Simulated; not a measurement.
**1T-HfS2 bilayer (AA) in a perpendicular field**

What dipole does a perpendicular field induce in the 1T-HfS2 bilayer (AA), and does the gap follow? A positive field points along +c.

Main program and level: unnamed code; plane-wave DFT, RPBE-D3(BJ), built-in PAW.

### 1. Starting point

The cell holds 6 atoms: 4 S and 2 Hf. Its edges and angles: a = 3.640 Å, b = 3.640 Å, c = 27.424 Å, α = 90.0°, β = 90.0°, γ = 120.0°. Regions: layer 1: 1T-HfS2, 3 atoms (2 S and 1 Hf); layer 2: 1T-HfS2, 3 atoms (2 S and 1 Hf). Vacuum lies along c.

### 2. Relaxation

The starting cell is a guess, so the in-plane lattice and the atoms are relaxed first, with the slab cut off from its images along the normal. The program lengthens the vector along the normal by itself, so c and the volume that it reports differ from the typed ones.

input.yaml

```yaml
crystal:
  lattice:
    - [3.64, 0.0, 0.0]
    - [-1.82, 3.1523324698, 0.0]
    - [0.0, 0.0, 27.4243183815]
  atoms:
    - { symbol: S, position: [0.6666666667, 0.3333333333, 0.3281758866] }
    - { symbol: Hf, position: [0.0, 0.0, 0.3867399528] }
    - { symbol: S, position: [0.3333333333, 0.6666666667, 0.4453040189] }
    - { symbol: S, position: [0.6666666667, 0.3333333333, 0.5546959811] }
    - { symbol: Hf, position: [0.0, 0.0, 0.6132600472] }
    - { symbol: S, position: [0.3333333333, 0.6666666667, 0.6718241134] }
  periodic: [true, true, false]
kpoints:
  mp_grid: { grid: [12, 12, 1] }
hamiltonian:
  xc: rpbe
  dispersion: d3bj
scf:
  occupations: { method: fermi_dirac, width: 0.05 }
  convergence: { dr2_threshold: 1.0e-09 }
relax:
  f_tol: 0.004
  max_steps: 90
  cell: {}
output:
  write_potential: true
  write_density: true
  volumetric_format: npy
```

Command:

```
$ dft run input.yaml --threads 4 --pin off --max-ram 6144MiB --backend cpu --events-out ev --progress --plain --runs-dir out
```

Numbers of over 12 decimals in the logs are rounded to 6 here.

What it wrote:

```text
Warning: crystal.periodic: the lattice vector that does not repeat stood 0.000° off the slab's normal, 27.424 Å along it as the deck builds it. The run solves the slab on a vector along the normal, 42.649 Å long, with every atom where it was (on the deck's vector they left 18.00 Å outside them, and the widest stretch free of ions among them is 3.00 Å). A fractional position that the run reports is one of the run's ce [...]
Warning: relax.cell: scf.convergence.dr2_threshold = 1e-9 eV is looser than the 1.59022901952e-10 eV advised for a relaxation that steers and ends on the stress (1e-10 eV for each atom of the cell: 6, times the square of relax.cell.stress_2d_tol = 0.05 N/m over 19.4 Å (the atoms' height at the walk's start and 5 Å past either face), 2.574e-2 GPa, over a crystal's default 0.05). What an SCF threshold leaves in a stress goes as its square root, and in the free energy as the threshold itself, and one threshold admits the most on a small cell: [figures from the program's tests cut] Set scf.convergence.dr2_threshold to 1.59022901952e-10 eV or tighter. [rest of the remark cut]
crystal.periodic: the lattice vector that does not repeat stood 0.000° off the slab's normal, 27.424 Å along it as the deck builds it. The run solves the slab on a vector along the normal, 42.649 Å long, with every atom where it was (on the deck's vector they left 18.00 Å outside them, and the widest stretch free of ions among them is 3.00 Å). A fractional position that the run reports is one of the run's cell, which [...]
Engine: dft, aarch64-unknown-linux-gnu
Pseudopotentials: kind: paw
Pseudopotential: S, paw, valence charge 6, recommended cutoff 420 eV (normal), S.paw
Pseudopotential: Hf, paw, valence charge 26, recommended cutoff 420 eV (normal), Hf.paw
Functional definition: RPBE
  parameter kappa = 0.804
  parameter beta = 0.066725
  exchange = rpbe_x(kappa = kappa, mu = beta*pi^2/3)
  correlation = pbe_c(beta = beta)
Crystal: 6 atoms, lattice volume = 489.371 Å³
Basis set: ecut = 420 eV, 9419 PW (Γ), exchange–correlation on 50×50×576 points (8 copies of the dense FFT grid, shifted against one another)
Bands: 46, of which v1, the nominal top of the filled ones, is band 38 counted from 1 (37 counted from 0)
Symmetry: 12 space group operations
Space group: P-3m1 (ITA 164), of the structure as read, at distance tolerance 7.9e-5 Å
k-points: 19 of 144
Non-local potential: S, projectors of the file, l = 0: 2, l = 1: 2, l = 2: 2
Non-local potential: Hf, projectors of the file, l = 0: 3, l = 1: 2, l = 2: 2, l = 3: 3
PAW form: soft (Blöchl's): semilocal exchange-correlation on the pseudo side does not see the compensation charge
PAW frozen core: S, regenerated for the run's functional, and the local potential with it (the file was generated under x = pbe(κ = 0.804, μ = 0.219515), c = pbe(β = 0.066725))
PAW frozen core: Hf, regenerated for the run's functional, and the local potential with it (the file was generated under x = pbe(κ = 0.804, μ = 0.219515), c = pbe(β = 0.066725))
PAW one-centre angular grid: S, 110 points (default); XC on 64 Gauss nodes
PAW one-centre angular grid: Hf, 590 points (default); XC on 64 Gauss nodes
Initial density: superposition of atomic densities (neutral atoms: chi_scale 0, normalization atom), corrected by the library's trained network
Initial wavefunctions: pseudopotential atomic-orbital guess
Functional: x = rpbe, c = pbe(β = 0.066725)
SCF iter   1: F=—  HF=-35107.422932 eV  |F-HF|=—  |Δ(HF+E_count)|=         —  Δρ=1.47e-3  dr2=1.93e-2  ethr=1.77e-3  ⟨swp⟩=10.4  Hψ=4801  notcnv=0  defer=3
preconditioner: auto → Resta (q_TF=auto, 2.000 Å⁻¹)  ε∞=2.3  [insulator: Δε(μ)=0.852 eV  Ē_g=11.590 eV  σ=0.050 eV  W_gap=1.00  n_scr=44 (ndim 8)  ℏωp=13.0 eV  f_vac=0.702  D(μ)=0.00/eV (n_scr^D=0)  ε∞_Penn≈2.3  vacuum switching on, ρ_ref=9.7e-3 e/Å³]
SCF iter   2: F=—  HF=-35107.425380 eV  |F-HF|=—  |Δ(HF+E_count)|=   2.45e-3  Δρ=9.68e-4  dr2=1.28e-2  ethr=2.53e-5  ⟨swp⟩=3.3  Hψ=2290  notcnv=0  defer=44
SCF iter   3: F=—  HF=-35107.425015 eV  |F-HF|=—  |Δ(HF+E_count)|=   3.65e-4  Δρ=6.03e-4  dr2=3.41e-3  ethr=1.68e-5  ⟨swp⟩=2.4  Hψ=1133  notcnv=0  defer=44
SCF iter   4: F=—  HF=-35107.425560 eV  |F-HF|=—  |Δ(HF+E_count)|=   5.45e-4  Δρ=3.15e-4  dr2=7.13e-4  ethr=4.49e-6  ⟨swp⟩=3.0  Hψ=1234  notcnv=0  defer=44
SCF iter   5: F=—  HF=-35107.425793 eV  |F-HF|=—  |Δ(HF+E_count)|=   2.33e-4  Δρ=7.26e-5  dr2=2.10e-5  ethr=9.38e-7  ⟨swp⟩=2.8  Hψ=1420  notcnv=0  defer=44
SCF iter   6: F=—  HF=-35107.425791 eV  |F-HF|=—  |Δ(HF+E_count)|=   2.04e-6  Δρ=3.22e-5  dr2=3.99e-6  ethr=2.77e-8  ⟨swp⟩=3.1  Hψ=2028  notcnv=0  defer=44
SCF iter   7: F=—  HF=-35107.425960 eV  |F-HF|=—  |Δ(HF+E_count)|=   1.69e-4  Δρ=8.57e-6  dr2=3.97e-7  ethr=5.25e-9  ⟨swp⟩=2.9  Hψ=1719  notcnv=0  defer=44
SCF iter   8: F=—  HF=-35107.425961 eV  |F-HF|=—  |Δ(HF+E_count)|=   6.69e-7  Δρ=2.46e-6  dr2=2.58e-8  ethr=5.22e-10  ⟨swp⟩=2.8  Hψ=1937  notcnv=0  defer=44
SCF iter   9: F=—  HF=-35107.425961 eV  |F-HF|=—  |Δ(HF+E_count)|=   7.28e-8  Δρ=1.08e-6  dr2=6.34e-9  ethr=3.39e-11  ⟨swp⟩=3.2  Hψ=2021  notcnv=0  defer=44
SCF iter  10: F=-35107.425961 eV  HF=-35107.425961 eV  |F-HF|=2.04e-10  |Δ(HF+E_count)|=   2.16e-8  Δρ=2.73e-7  dr2=4.03e-10  ethr=1.32e-12  ⟨swp⟩=9.8  Hψ=7716  notcnv=0
SCF 1 converged in 10 iterations: F = -35107.425961 eV  dr2 = 4.03e-10
  greatest PAW one-centre occupation: 0.999 electrons in one spin orbital (limit 2), on the Hf atom at site 4 (counted from 0), in its partial waves of l = 0
relax step   1: F+E_penalty+E_count = -35107.42596093 eV  Δ(F+E_penalty+E_count) = +0.000e0 eV  max|allowed force component| = 2.243e0 eV/Å  Δτ_max = 0.0000 Å  P = -18.939 N/m  Ω = 489.371 Å³  fix = [c, alpha, beta]  reactions: c -0.000 N/m  (10 SCF iters, accepted)
Crystal: 6 atoms, lattice volume = 470.718 Å³
Basis set: ecut = 420 eV, 9077 PW (Γ), exchange–correlation on 50×50×576 points (8 copies of the dense FFT grid, shifted against one another)
Initial density: handed on by an earlier stage of this run
Initial wavefunctions: those handed on with the density
iter 1 solved again at ethr=1.15e-3 eV; its pass at ethr=3.10e-3 eV (dr2=8.76e-1 eV) is discarded
SCF iter   1: F=—  HF=-35108.728297 eV  |F-HF|=—  |Δ(HF+E_count)|=         —  Δρ=6.80e-3  dr2=8.98e-1  ethr=1.15e-3  ⟨swp⟩=2.2  Hψ=5826  notcnv=0
preconditioner: auto → Resta (q_TF=auto, 2.013 Å⁻¹)  ε∞=2.2  [insulator: Δε(μ)=1.071 eV  Ē_g=11.872 eV  σ=0.050 eV  W_gap=1.00  n_scr=26 (ndim 8)  ℏωp=13.3 eV  f_vac=0.712  D(μ)=0.00/eV (n_scr^D=0)  ε∞_Penn≈2.2  vacuum switching on, ρ_ref=1.0e-2 e/Å³]
[...]
SCF 3 converged in 10 iterations: F = -35108.576051 eV  dr2 = 8.10e-10
relax step   3: F+E_penalty+E_count = -35108.57605107 eV  Δ(F+E_penalty+E_count) = -4.768e-2 eV  max|allowed force component| = 3.791e-1 eV/Å  Δτ_max = 0.0649 Å  P = -5.134 N/m  Ω = 468.456 Å³  energy of the carried Pulay correction = +8.798e-4 eV  fix = [c, alpha, beta]  reactions: c -0.000 N/m  (10 SCF iters, accepted)
[...]
relax step   4: F+E_penalty+E_count = -35108.81264631 eV  Δ(F+E_penalty+E_count) = -2.366e-1 eV  max|allowed force component| = 1.765e-1 eV/Å  Δτ_max = 0.1901 Å  P = -1.230 N/m  Ω = 442.663 Å³  energy of the carried Pulay correction = +2.019e-3 eV  fix = [c, alpha, beta]  reactions: c -0.000 N/m  (11 SCF iters, accepted)
[...]
relax step   5: F+E_penalty+E_count = -35108.90320074 eV  Δ(F+E_penalty+E_count) = -9.055e-2 eV  max|allowed force component| = 1.377e-1 eV/Å  Δτ_max = 0.1950 Å  P = -0.411 N/m  Ω = 434.345 Å³  energy of the carried Pulay correction = +2.400e-3 eV  fix = [c, alpha, beta]  reactions: c -0.000 N/m  (13 SCF iters, accepted)
[...]
relax step   6: F+E_penalty+E_count = -35108.84918042 eV  Δ(F+E_penalty+E_count) = +5.402e-2 eV  max|allowed force component| = 4.934e-1 eV/Å  Δτ_max = 0.1950 Å  P = +0.420 N/m  Ω = 431.884 Å³  energy of the carried Pulay correction = +2.514e-3 eV  fix = [c, alpha, beta]  (11 SCF iters, rejected (line search))
[...]
relax step   7: F+E_penalty+E_count = -35108.91579664 eV  Δ(F+E_penalty+E_count) = -1.260e-2 eV  max|allowed force component| = 2.520e-2 eV/Å  Δτ_max = 0.0705 Å  P = -0.106 N/m  Ω = 434.879 Å³  energy of the carried Pulay correction = +2.376e-3 eV  fix = [c, alpha, beta]  reactions: c -0.000 N/m  (11 SCF iters, accepted)
[...]
relax step   8: F+E_penalty+E_count = -35108.91601058 eV  Δ(F+E_penalty+E_count) = -2.139e-4 eV  max|allowed force component| = 2.133e-3 eV/Å  Δτ_max = 0.0105 Å  P = -0.002 N/m  Ω = 434.999 Å³  energy of the carried Pulay correction = +2.370e-3 eV  fix = [c, alpha, beta]  reactions: c -0.000 N/m  (9 SCF iters, accepted)
Basis set: ecut = 420 eV, 8495 PW (Γ), exchange–correlation on 48×48×576 points (8 copies of the dense FFT grid, shifted against one another)
Initial wavefunctions: pseudopotential atomic-orbital guess (no wavefunctions were taken with the density)
iter 1 solved again at ethr=3.68e-7 eV; its pass at ethr=3.10e-3 eV (dr2=2.80e-4 eV) is discarded
SCF iter   1: F=—  HF=-35108.913906 eV  |F-HF|=—  |Δ(HF+E_count)|=         —  Δρ=4.95e-5  dr2=1.36e-6  ethr=3.68e-7  ⟨swp⟩=5.9  Hψ=9895  notcnv=0
preconditioner: auto → Resta (q_TF=auto, 2.040 Å⁻¹)  ε∞=2.3  [insulator: Δε(μ)=0.501 eV  Ē_g=11.943 eV  σ=0.050 eV  W_gap=0.99  n_scr=26 (ndim 8)  ℏωp=13.8 eV  f_vac=0.726  D(μ)=0.01/eV (n_scr^D=0)  ε∞_Penn≈2.3  vacuum switching on, ρ_ref=1.0e-2 e/Å³]
SCF iter   2: F=—  HF=-35108.913643 eV  |F-HF|=—  |Δ(HF+E_count)|=   2.62e-4  Δρ=4.00e-5  dr2=3.74e-6  ethr=1.79e-9  ⟨swp⟩=4.2  Hψ=2804  notcnv=0
SCF iter   3: F=—  HF=-35108.913643 eV  |F-HF|=—  |Δ(HF+E_count)|=   1.86e-7  Δρ=1.81e-5  dr2=5.23e-7  ethr=1.79e-9  ⟨swp⟩=2.7  Hψ=1700  notcnv=0
SCF iter   4: F=—  HF=-35108.913644 eV  |F-HF|=—  |Δ(HF+E_count)|=   4.00e-7  Δρ=8.02e-6  dr2=2.05e-7  ethr=6.88e-10  ⟨swp⟩=3.5  Hψ=2005  notcnv=0
SCF iter   5: F=—  HF=-35108.913644 eV  |F-HF|=—  |Δ(HF+E_count)|=   6.02e-8  Δρ=2.29e-6  dr2=8.28e-9  ethr=2.70e-10  ⟨swp⟩=3.3  Hψ=1874  notcnv=0
SCF iter   6: F=—  HF=-35108.913644 eV  |F-HF|=—  |Δ(HF+E_count)|=   1.25e-8  Δρ=8.00e-7  dr2=1.47e-8  ethr=1.09e-11  ⟨swp⟩=3.5  Hψ=2031  notcnv=0
SCF iter   7: F=-35108.913644 eV  HF=-35108.913644 eV  |F-HF|=4.44e-10  |Δ(HF+E_count)|=  9.39e-10  Δρ=2.25e-7  dr2=9.10e-11  ethr=1.32e-12  ⟨swp⟩=14.2  Hψ=8145  notcnv=0
SCF 9 converged in 7 iterations: F = -35108.913644 eV  dr2 = 9.10e-11
relax step   9: F+E_penalty+E_count = -35108.91364357 eV  Δ(F+E_penalty+E_count) = +2.367e-3 eV  max|allowed force component| = 2.613e-3 eV/Å  Δτ_max = 0.0000 Å  P = -0.004 N/m  Ω = 434.999 Å³  fix = [c, alpha, beta]  reactions: c -0.000 N/m  stress off target by 3.71e-3 N/m on what of the cell is left free  SCF on the basis re-selected at this cell (its energy is not comparable with the rows above)  (7 SCF iters)
basis re-selected at this cell: Δ(F+E_penalty+E_count) = +2.367e-3 eV, ΔP = -0.002 N/m vs the last step (what re-selecting the basis moved, of the pressure what is left beyond the Pulay correction that the steps carried, after the strain that the cell walked since its last selection, with what the two solves' SCF thresholds leave and, on support functions, any second-order correction that the steps lacked; it is no measure of the basis error at this ecutwfc). The dense FFT grid was sized anew with the basis: this SCF ran on 24×24×288 points, the steps before it on 25×25×288, so part of this shift can come from that change (see relax.cell in the input reference). [rest of the remark cut]
SCF converged after 7 iterations
Free energy (F): -35108.913644 eV
Harris-Foulkes:  -35108.913644 eV  (|F-HF|=4.44e-10)
Internal energy: -35108.913455 eV  (E = F + TS)
E sigma→0 (E₀):  -35108.913550 eV
Entropy (-TS):   -0.000188 eV (-0.031 meV/atom)
Fermi energy:    -5.579234 eV
--- Per-component energies (eV) ---
  E_band       = -1554.922538
  E_kinetic    = 1284.191460
  E_local      = -393031.598714  (includes V_loc(G=0)·N_el)
  E_nonlocal   = -2376.885524
  E_hartree    = 195314.874742
  E_xc         = -995.469869
  E_vxc        = -888.644920  (∫ρ·V_xc dr)
  E_paw        = -16294.543370  (= ΣΔE_a)
  E_vpaw       = 2828.266174  (= ΣTr[D̂ρ^β])
  E_aug_tail   = 0.000004  (compensation charges beyond the density's cutoff)
  E_ewald      = 181001.946616
  E_disp       = -10.910575  (pairwise vdW)
  E_core_change = -0.518227  (= ΣΔE_core)
  E_smearing   = -0.000188  (= −TS)
  E_closure    = -0.000000  (closes the sum)
  Σ components = -35108.913644   (vs F -35108.913644, Δ=0.00e0)
--- Forces (eV/Å), atoms counted from 1 ---
  atom   1  S      0.00000000     0.00000000    -0.00261265
  atom   2  Hf     0.00000000    -0.00000000    -0.00141860
  atom   3  S      0.00000000    -0.00000000     0.00233567
  atom   4  S      0.00000000     0.00000000    -0.00233567
  atom   5  Hf     0.00000000     0.00000000     0.00141860
  atom   6  S      0.00000000    -0.00000000     0.00261265
  max |Σ_I F_I| component: 1.85e-17 eV/Å
--- 2D stress c σ (N/m, compression-positive) ---
       -0.003715       0.000000       0.000000
        0.000000      -0.003715       0.000000
        0.000000       0.000000       0.000000
  P = ½ c Tr σ = -0.0037 N/m
--- Band table (eV; the first three rows and the last of 19) ---
  k-point 0: bands = [... 34 lower, -6.0594, -6.0594, -5.8087, -5.8087, -3.9064, -3.9064, -3.8313, -3.8313, ... 4 higher]
  k-point 1: bands = [... 34 lower, -6.4026, -6.3171, -6.2395, -6.0341, -3.9353, -3.8717, -3.6108, -3.5347, ... 4 higher]
  k-point 2: bands = [... 34 lower, -7.0917, -6.7616, -6.4522, -6.3276, -4.2305, -4.1767, -3.0129, -2.9988, ... 4 higher]
  k-point 18: bands = [... 34 lower, -8.3765, -8.1099, -8.1099, -7.8483, -2.8043, -2.6502, -2.6268, -2.6268, ... 4 higher]
  the weakly bound empty levels are not read free of the cell's end (no_gap_told)
--- Relaxed structure (8 steps of the walk, 7 accepted, 1 SCFs on fresh bases) ---
  F+E_penalty+E_count = -35108.91364357 eV   max|allowed force component| = 2.613e-3 eV/Å   (the final SCF, on the basis selected at the relaxed cell)
  cell:  # Å, volume = 434.9988 Å³
    - [3.431833, 0.0, 0.0]
    - [-1.715916, 2.972054, 0.0]
    - [0.0, 0.0, 42.648637]
  atoms:
    - { symbol: S, position: [0.666667, 0.333333, 0.223691] }
    - { symbol: Hf, position: [0, 0, 0.258941] }
    - { symbol: S, position: [0.333333, 0.666667, 0.294037] }
    - { symbol: S, position: [0.666667, 0.333333, 0.348993] }
    - { symbol: Hf, position: [0, 0, 0.384088] }
    - { symbol: S, position: [0.333333, 0.666667, 0.419338] }
```

Run time: 3 min. Hardware: 4 threads of Arm Neoverse N1, shared host; peak memory 1.1 GiB; 12 min of CPU time.

Relaxation path:

```csv
step,energy less that of the first step (eV),largest force component (eV/Å),volume (Å³)
1,0.0000,2.2430,489.37
2,-1.1024,0.3850,470.72
3,-1.1501,0.3791,468.46
4,-1.3867,0.1765,442.66
5,-1.4772,0.1377,434.34
6,-1.4232,0.4934,431.88
7,-1.4898,0.0252,434.88
8,-1.4901,0.0021,435.00
9*,-1.4877,0.0026,435.00
```

Relaxation steps marked * repeat the geometry before them on a plane-wave basis chosen anew for their cell, so energy and pressure can jump there. Relaxation step 6 was tried and not accepted.

Forces are held to the 12 operations that the run works with; a distortion that breaks them can't arise in this run.

```csv
cell as run,before,after,change
a (Å),3.640,3.432,-5.7 %
b (Å),3.640,3.432,-5.7 %
```

The atoms that moved most (Å, along periodic axes as changes of fractional coordinates times the final cell, across vacuum about the mean position):

```csv
atom,dx,dy,dz,length
S6,0.000,0.000,-0.540,0.540
S1,0.000,0.000,0.540,0.540
Hf2,0.000,0.000,0.437,0.437
Hf5,0.000,0.000,-0.437,0.437
S4,0.000,0.000,-0.328,0.328
S3,0.000,0.000,0.328,0.328
```

Final coordinates:

```cif
data_structure
_symmetry_space_group_name_H-M 'P 1'
_symmetry_Int_Tables_number 1
_cell_length_a 3.4318
_cell_length_b 3.4318
_cell_length_c 42.6486
_cell_angle_alpha 90.000
_cell_angle_beta 90.000
_cell_angle_gamma 120.000
_cell_volume 435.00
loop_
_atom_site_label
_atom_site_type_symbol
_atom_site_fract_x
_atom_site_fract_y
_atom_site_fract_z
_atom_site_occupancy
S1 S 0.66667 0.33333 0.22369 1
Hf2 Hf 0.00000 0.00000 0.25894 1
S3 S 0.33333 0.66667 0.29404 1
S4 S 0.66667 0.33333 0.34899 1
Hf5 Hf 0.00000 0.00000 0.38409 1
S6 S 0.33333 0.66667 0.41934 1
```

Numbers from this step:

| Quantity | Value |
| --- | --- |
| energy at zero smearing | -35108.9135 eV |

The lattice constant a goes from 3.640 to 3.432 Å.

[end of part 1 of 3]

[Logs are printed without paths, hosts, clocks, repeated set-up lines and the standing remarks that a program may print on its own settings, such as how far it seeks lower states.]

[Hosts, paths, dates, database ids (printed as entryN), source tags and the programs' standing remarks are cut or masked in the printed files.]

[Maps of the electrostatic potential energy from the program leave out the sawtooth potential of an applied field or a dipole correction, so their vacuum need not be flat; planar profiles and work functions include it.]
